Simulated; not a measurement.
# Minibands of CdSe/CdS superlattices, part 3 of 5

How do the layer thicknesses change the gap of CdSe/CdS? The crystals are CdSe zinc blende(001) and CdS zinc blende(001), on a common net of side 4.384 Å (+0.0 % and +4.4 % against typed lattice constants near PBE's). Layer spacings come from each crystal relaxed along the normal on that net, and the joins take bond lengths estimated from both crystals. The stacks are then relaxed. The first steps treat the bulk crystals alone. r2SCAN has lattice constants of its own, so the true strain differs.

r2SCAN DFT, plane waves, PAW files (the session's first sound run).

So far, gap on the k-mesh (eV): step 3 (the bulk crystal and its band edges, strain 0, crystal CdSe zinc blende(001)) 0.973; step 5 (band edges, strain 0.0438, crystal CdS zinc blende(001)) 1.27.

### 7. Band edges of the superlattice, atomic layers of each crystal 2×2, k-mesh 6×6×4

The band edges of this cell are searched, off the mesh as well. The next step's energy window follows from its gap.

The input, input.yaml:

```yaml
crystal:
  lattice:
    - [4.384, 0.0, 0.0]
    - [0.0, 4.384, 0.0]
    - [0.0, 0.0, 5.6886883729]
  atoms:
    - { symbol: Se, position: [0.5, 0.0, -0.0046191755] }
    - { symbol: Cd, position: [0.5, 0.5, 0.2584045469] }
    - { symbol: S, position: [0.0, 0.5, 0.4953759812] }
    - { symbol: Cd, position: [0.0, 0.0, 0.73237457] }
kpoints:
  mp_grid: { grid: [6, 6, 4] }
  band_path: { path: [VBM, CBM], npoints: 24 }
scf:
  occupations: { method: fixed }
  max_iter: 120
hamiltonian:
  xc: r2scan
output:
  eigenvalues: true
  write_potential: true
  write_density: true
  volumetric_format: npy
  elf: true
```

Run with:

```console
> dft run input.yaml --threads 4 --pin off --max-ram 10240MiB --backend cpu --events-out ev --progress --plain --runs-dir out
```

Numbers of over 12 decimals in the logs are rounded to 6 here.

Log:

```text
Warning: the atoms were moved onto the symmetric positions of the space group found under crystal.symmetry.tolerance 1.0e-5 (fractional; no operation is sought that the atoms, as they stand in a round, miss by more than twice it, and no atom is moved by as much as it), and the run uses the moved positions. Before a round's move an operation carried an atom to 9.10e-5 Å from where it should land, the largest such dist [...]
[...]
Crystal: 4 atoms, lattice volume = 109.333 Å³
Basis set: ecut = 500 eV, 2757 PW (Γ), exchange–correlation on 128×128×180 points (64 copies of the dense FFT grid, shifted against one another)
Bands: 38, of which v1, the nominal top of the filled ones, is band 31 counted from 1 (30 counted from 0)
Symmetry: 8 space group operations
[...]
k-points: 30 of 144 (time reversal used)
[...]
SCF iter   1: F=—  HF=-22923.375236 eV  |F-HF|=—  |Δ(HF+E_count)|=         —  Δρ=5.58e-3  dr2=2.15e-2  dr2_τ=3.05e-2  ethr=1.77e-3  ⟨swp⟩=5.0  Hψ=3649  notcnv=0  defer=146
[...]
SCF iter   7: F=-22923.393796 eV  HF=-22923.393796 eV  |F-HF|=2.60e-8  |Δ(HF+E_count)|=   1.06e-7  Δρ=7.86e-6  dr2=8.17e-8  dr2_τ=4.31e-9  ethr=1.61e-10  ⟨swp⟩=8.9  Hψ=4644  notcnv=0
SCF 1 converged in 7 iterations: F = -22923.393796 eV  dr2 = 8.17e-8
[...]
SCF converged after 7 iterations
Free energy (F): -22923.393796 eV
[...]
Internal energy: -22923.393796 eV  (E = F + TS)
E sigma→0 (E₀):  -22923.393796 eV
Fermi energy:    6.593493 eV
[...]
--- Band table (eV; the first three rows and the last of 30) ---
  k-point 0: bands = [... 27 lower, 4.4480, 6.4089, 6.4089, 6.5935, 7.6912, 10.0415, 10.3727, 13.2921, ... 3 higher]
  k-point 1: bands = [... 27 lower, 4.6809, 5.5257, 6.0972, 6.0972, 8.9405, 10.3401, 10.5435, 12.4183, ... 3 higher]
  k-point 2: bands = [... 27 lower, 5.1060, 5.1060, 5.5976, 5.5976, 10.2590, 10.3606, 11.1426, 11.2242, ... 3 higher]
  k-point 29: bands = [... 27 lower, 4.2760, 4.3724, 4.4036, 4.4036, 12.2005, 12.2005, 12.3083, 12.4391, ... 3 higher]
```

Wall time 17 s (4 threads of Arm Neoverse V2, shared host); peak memory 0.63 GiB.

This step gave:

```yaml
gap_on_the_k_mesh: 1.098 eV
gap_on_path: 1.098 eV, by band count; negative where bands overlap
```

Levels at VBM (eV): -7.94, -7.84, -7.84, -7.73, -7.71, -7.64, -7.23, -3.66, -2.15, -2.15, -0.18, -0.18, 0.00, 1.10, 3.45, 3.78, 6.70, 6.71, 6.71.

ELF in the ca plane at fractional y = 0.000, with atoms of Se and Cd within 0.2 Å of it. It is the smooth field of the valence electrons, not physical close to the nuclei.

Values, 12 rows by 16 columns, each cell a mean:
```
0.13 0.09 0.05 0.02 0.01 0.01 0.03 0.07 0.14 0.29 0.51 0.72 0.71 0.50 0.27 0.14
0.41 0.38 0.25 0.10 0.03 0.01 0.02 0.06 0.12 0.22 0.37 0.46 0.45 0.31 0.18 0.28
0.71 0.66 0.54 0.33 0.11 0.02 0.02 0.04 0.09 0.15 0.21 0.23 0.21 0.22 0.43 0.66
0.77 0.75 0.71 0.57 0.29 0.07 0.02 0.02 0.04 0.09 0.13 0.16 0.29 0.56 0.76 0.80
0.51 0.69 0.76 0.69 0.46 0.15 0.03 0.01 0.02 0.04 0.10 0.28 0.58 0.77 0.78 0.60
0.16 0.52 0.77 0.74 0.53 0.20 0.05 0.01 0.01 0.03 0.11 0.40 0.68 0.78 0.68 0.27
0.31 0.61 0.77 0.72 0.51 0.18 0.04 0.01 0.01 0.03 0.11 0.35 0.65 0.78 0.73 0.42
0.70 0.75 0.74 0.64 0.38 0.10 0.02 0.01 0.03 0.06 0.11 0.20 0.43 0.70 0.80 0.75
0.76 0.72 0.63 0.45 0.18 0.04 0.02 0.03 0.07 0.12 0.16 0.17 0.19 0.34 0.61 0.76
0.58 0.53 0.39 0.19 0.05 0.01 0.02 0.05 0.11 0.18 0.29 0.36 0.32 0.22 0.24 0.45
0.22 0.20 0.11 0.04 0.01 0.01 0.03 0.07 0.13 0.26 0.45 0.60 0.59 0.43 0.22 0.16
0.09 0.05 0.02 0.01 0.01 0.01 0.03 0.08 0.15 0.31 0.56 0.83 0.82 0.56 0.31 0.14
```
Columns run along c (5.7 Å), rows up along a (4.4 Å). Atoms in or near the plane, at fractional coordinates: Se at (0.00, 0.50), Cd at (0.73, 0.00).

Electrostatic potential energy in the ca plane at fractional y = 0.000, with atoms of Se and Cd within 0.2 Å of it. With pseudopotentials it is smooth inside the atoms' cores, unlike the true potential.

Values in eV, 12 rows by 16 columns, each cell a mean:
```
 10  11  12  12  12  12  11  10   6  -6 -17 -20 -20 -17  -6   6
 10  11  11  12  12  12  11  10   8   1 -10 -15 -15 -10   1   8
  5   8  10  11  12  12  11  11   9   7   2  -2  -2   2   5   5
 -9  -4   5  10  11  11  11  11  10  10   9   8   7   5  -1  -8
 -5 -10  -5   7  11  11  11  11  11  11  11  10   9   1 -10  -7
  2  -5  -9   5  10  11  11  11  11  11  11  11   8  -3  -9   0
  0  -8  -8   6  11  11  11  11  11  11  11  11   9  -1 -11  -2
-10 -10   1   9  11  11  11  11  11  10  10   9   8   4  -7 -11
 -1   3   8  11  12  12  11  11  10   8   6   4   4   5   4   0
  9  10  11  12  12  12  11  10   9   4  -4 -10 -10  -4   4   7
 10  11  12  12  12  12  11  10   7  -3 -15 -19 -18 -15  -3   7
 10  11  12  12  12  12  11  10   5  -8 -18 -20 -20 -18  -8   5
```
Columns run along c (5.7 Å; values clipped at the 3rd and 97th percentile), rows up along a (4.4 Å). Atoms in or near the plane, at fractional coordinates: Se at (0.00, 0.50), Cd at (0.73, 0.00).

Valence density in the ca plane at fractional y = 0.000, with atoms of Se and Cd within 0.2 Å of it. It is the smooth field of the valence electrons, not physical close to the nuclei.

Values in e/Å³, 12 rows by 16 columns, each cell a mean:
```
 0  0  0  0  0  0  0  0  0  1  6 16 15  6  1  0
 0  0  0  0  0  0  0  0  0  0  2  4  4  2  0  0
 0  0  0  0  0  0  0  0  0  0  0  1  1  0  0  0
 1  1  0  0  0  0  0  0  0  0  0  0  0  0  1  1
 9  3  1  0  0  0  0  0  0  0  0  0  0  1  2  6
33  8  1  0  0  0  0  0  0  0  0  0  0  1  4 22
19  5  1  0  0  0  0  0  0  0  0  0  0  1  3 13
 3  1  0  0  0  0  0  0  0  0  0  0  0  0  1  2
 1  0  0  0  0  0  0  0  0  0  0  0  0  0  0  1
 0  0  0  0  0  0  0  0  0  0  1  2  2  1  0  0
 0  0  0  0  0  0  0  0  0  1  4 10 10  4  1  0
 0  0  0  0  0  0  0  0  0  1  8 21 20  8  1  0
```
Columns run along c (5.7 Å), rows up along a (4.4 Å). Atoms in or near the plane, at fractional coordinates: Se at (0.00, 0.50), Cd at (0.73, 0.00).

The searched edges give 1.10 eV, as on the mesh.

### 8. Minibands and complex bands along the stacking, atomic layers of each crystal 2×2, k-mesh 6×6×4

This step: r2SCAN DFT, plane waves, PAW files; complex bands by layer matching along the plane's normal.

The whole cell is now the period, so open channels are minibands and Im kz is the decay through the stack.

input.yaml, the sections that differ from step 7:

```yaml
kpoints:
  mp_grid: { grid: [6, 6, 4] }
output:
  eigenvalues: true
  transmission:
    leads: [[0, 0]]
    kpoints: [[0.0, 0.0], [0.5, 0.0]]
    e_range: [-1.5, 2.6]
    de: 0.06
# crystal, scf, hamiltonian: as in step 7
```

Log:

```text
[...]
Crystal: 4 atoms, lattice volume = 109.333 Å³
Basis set: ecut = 500 eV, 2757 PW (Γ), exchange–correlation on 128×128×180 points (64 copies of the dense FFT grid, shifted against one another)
Bands: 38, of which v1, the nominal top of the filled ones, is band 31 counted from 1 (30 counted from 0)
Symmetry: 8 space group operations
[...]
k-points: 30 of 144 (time reversal used)
[...]
SCF iter   1: F=—  HF=-22923.375236 eV  |F-HF|=—  |Δ(HF+E_count)|=         —  Δρ=5.58e-3  dr2=2.15e-2  dr2_τ=3.05e-2  ethr=1.77e-3  ⟨swp⟩=5.0  Hψ=3649  notcnv=0  defer=146
[...]
SCF iter   7: F=-22923.393796 eV  HF=-22923.393796 eV  |F-HF|=2.60e-8  |Δ(HF+E_count)|=   1.06e-7  Δρ=7.86e-6  dr2=8.17e-8  dr2_τ=4.31e-9  ethr=1.61e-10  ⟨swp⟩=8.9  Hψ=4644  notcnv=0
SCF 1 converged in 7 iterations: F = -22923.393796 eV  dr2 = 8.17e-8
[...]
transmission: 8 of 16 steps passed
transmission: 16 of 16 steps passed
SCF converged after 7 iterations
Free energy (F): -22923.393796 eV
[...]
Internal energy: -22923.393796 eV  (E = F + TS)
E sigma→0 (E₀):  -22923.393796 eV
Fermi energy:    6.593493 eV
[...]
--- Band table (eV; the first three rows and the last of 30) ---
  k-point 0: bands = [... 27 lower, 4.4480, 6.4089, 6.4089, 6.5935, 7.6912, 10.0415, 10.3727, 13.2921, ... 3 higher]
  k-point 1: bands = [... 27 lower, 4.6809, 5.5257, 6.0972, 6.0972, 8.9405, 10.3401, 10.5435, 12.4183, ... 3 higher]
  k-point 2: bands = [... 27 lower, 5.1060, 5.1060, 5.5976, 5.5976, 10.2590, 10.3606, 11.1426, 11.2242, ... 3 higher]
  k-point 29: bands = [... 27 lower, 4.2760, 4.3724, 4.4036, 4.4036, 12.2005, 12.2005, 12.3083, 12.4391, ... 3 higher]
--- Transmission ---
  basis      : 193 plane waves across, 8 finite elements along
  points     : 2, as listed
  energies   : 69 from -1.500000 to 2.580000 eV about the Fermi level, 0.060000 eV apart; the leads are filled to 0.548861 eV, and channels, transmission and decay are at 0.540000 eV
  crystal 0  : Se1Cd2S1, at the sites [0, 0], period 5.6887 Å: whole cells are its period
    offset         : up to 0.0000 Å between an atom of the period and one for which it stands
    channels       : 0.000000e0 a spin
    conductance    : none, the energies end too early or step too widely for 300 K: set another output.transmission.e_range or a lower de, or, where they end at an eighth of basis.ecutwfc, a higher one
    slowest decay  : 0.0917 /Å at (0.0000, 0.0000)
```

It took 16 s on 4 threads; peak memory 0.96 GiB.

Numbers from this step:

```yaml
decay_constant_at_the_filling_level_zone_centre: 0.09168 Å⁻¹
decay_constant_at_the_filling_level_slowest_listed_point: 0.0917 Å⁻¹
```

Lower lead, k parallel (0, 0); values up to 1.5 1/Å, a degenerate pair printed once or twice; energies at which all values exceed this have no row. Im kz of the slowest decaying states against energy, zero at the highest filled level on the SCF mesh:

```
energy (eV)  decay 1 (Å⁻¹)  decay 2 (Å⁻¹)  decay 3 (Å⁻¹)  decay 4 (Å⁻¹)
    -1.5000           1.12           1.34           1.45              -
    -1.2600         0.0919           1.11           1.33           1.43
    -1.0200         0.0393           1.01           1.14           1.31
    -0.7800          0.945           1.14           1.30           1.47
    -0.4800          0.888           1.10           1.28              -
    -0.2400          0.850           1.07           1.26              -
     0.0000        0.00158          0.196          0.815           1.03
     0.2400         0.0767          0.288          0.782          0.996
     0.4800         0.0912          0.349          0.751          0.957
     0.7200         0.0865          0.395          0.720          0.916
     1.0200         0.0462          0.440          0.682          0.864
     1.2600          0.468          0.651          0.821           1.16
     1.5000          0.491          0.619          0.777           1.14
     1.7400          0.510          0.585          0.731           1.12
     1.9800          0.526          0.549          0.683           1.10
     2.2200          0.509          0.538          0.633           1.08
     2.5200          0.452          0.551          0.566           1.05
```

Lower lead, k parallel (0, 0). Table of Re kz of states that move upwards by energy, zero at the highest filled level on the SCF mesh:

```
energy (eV)  channel 1 (Å⁻¹)  channel 2 (Å⁻¹)  channel 3 (Å⁻¹)
      -1.50           -0.369            0.522            0.522
      -1.38           -0.343                -                -
      -1.20           -0.304                -                -
      -1.08           -0.279                -                -
      -0.96           -0.501           -0.501           -0.253
      -0.78           -0.406           -0.406           -0.216
      -0.66           -0.352           -0.352           -0.191
      -0.54           -0.297           -0.297           -0.165
      -0.36           -0.202           -0.202           -0.126
      -0.24           -0.111           -0.111          -0.0980
      -0.12          -0.0657                -                -
       0.00                -                -                -
       0.06                -                -                -
       0.18                -                -                -
       0.30                -                -                -
       0.48                -                -                -
       0.60                -                -                -
       0.78                -                -                -
       0.90                -                -                -
       1.02                -                -                -
       1.20           0.0573                -                -
       1.32           0.0883                -                -
       1.44            0.114                -                -
       1.62            0.149                -                -
       1.74            0.171                -                -
       1.86            0.192                -                -
       2.04            0.224                -                -
       2.16            0.244                -                -
       2.28            0.265                -                -
       2.46            0.296                -                -
       2.58            0.316                -                -
```

Lower lead, k parallel (0.5, 0); values up to 1.5 1/Å, a degenerate pair printed once or twice; energies at which all values exceed this have no row. Table of Im kz of the slowest decaying states by energy, zero at the highest filled level on the SCF mesh:

```
energy (eV)  decay 1 (Å⁻¹)  decay 2 (Å⁻¹)  decay 3 (Å⁻¹)  decay 4 (Å⁻¹)
      -1.50          0.616          0.767           1.38           1.39
      -1.32          0.344          0.704           1.32           1.32
      -1.20          0.364          0.651           1.28           1.29
      -1.02          0.542          0.587           1.24           1.24
      -0.84          0.293          0.670           1.20           1.20
      -0.66         0.0648          0.376          0.719           1.16
      -0.54          0.112          0.129          0.496          0.742
      -0.36          0.173          0.182          0.584          0.767
      -0.18          0.213          0.218          0.634          0.785
      -0.06          0.234          0.236          0.657          0.794
       0.00          0.243          0.244          0.667          0.798
       0.12          0.257          0.258          0.683          0.804
       0.30          0.273          0.277          0.701          0.811
       0.48          0.285          0.292          0.715          0.816
       0.60          0.290          0.299          0.721          0.818
       0.78          0.296          0.308          0.728          0.819
       0.96          0.298          0.313          0.733          0.819
       1.14          0.298          0.316          0.735          0.817
       1.26          0.295          0.316          0.736          0.815
       1.44          0.289          0.314          0.735          0.812
       1.62          0.280          0.309          0.733          0.807
       1.74          0.272          0.303          0.731          0.800
       1.92          0.256          0.293          0.727          0.777
       2.10          0.236          0.279          0.721          0.754
       2.28          0.209          0.260          0.715          0.732
       2.40          0.186          0.245          0.710          0.717
       2.58          0.140          0.216          0.694          0.702
```

At the listed wavevectors the last open channel is at -0.06 eV and the next at +1.14 eV on the grid. At +0.54 eV, the grid energy nearest the filling level (the middle of the gap on the SCF mesh), the slowest state at the listed wavevectors decays with κ = 0.0917 Å⁻¹, its amplitude falling by e over 11 Å.

(Continued in part 4 of 5.)

[Logs are printed without paths, hosts, clocks, repeated set-up lines and the standing remarks that a program may print on its own settings, such as how far it seeks lower states.]

[Hosts, paths, dates, database ids (printed as entryN), source tags and the programs' standing remarks are cut or masked in the printed files.]
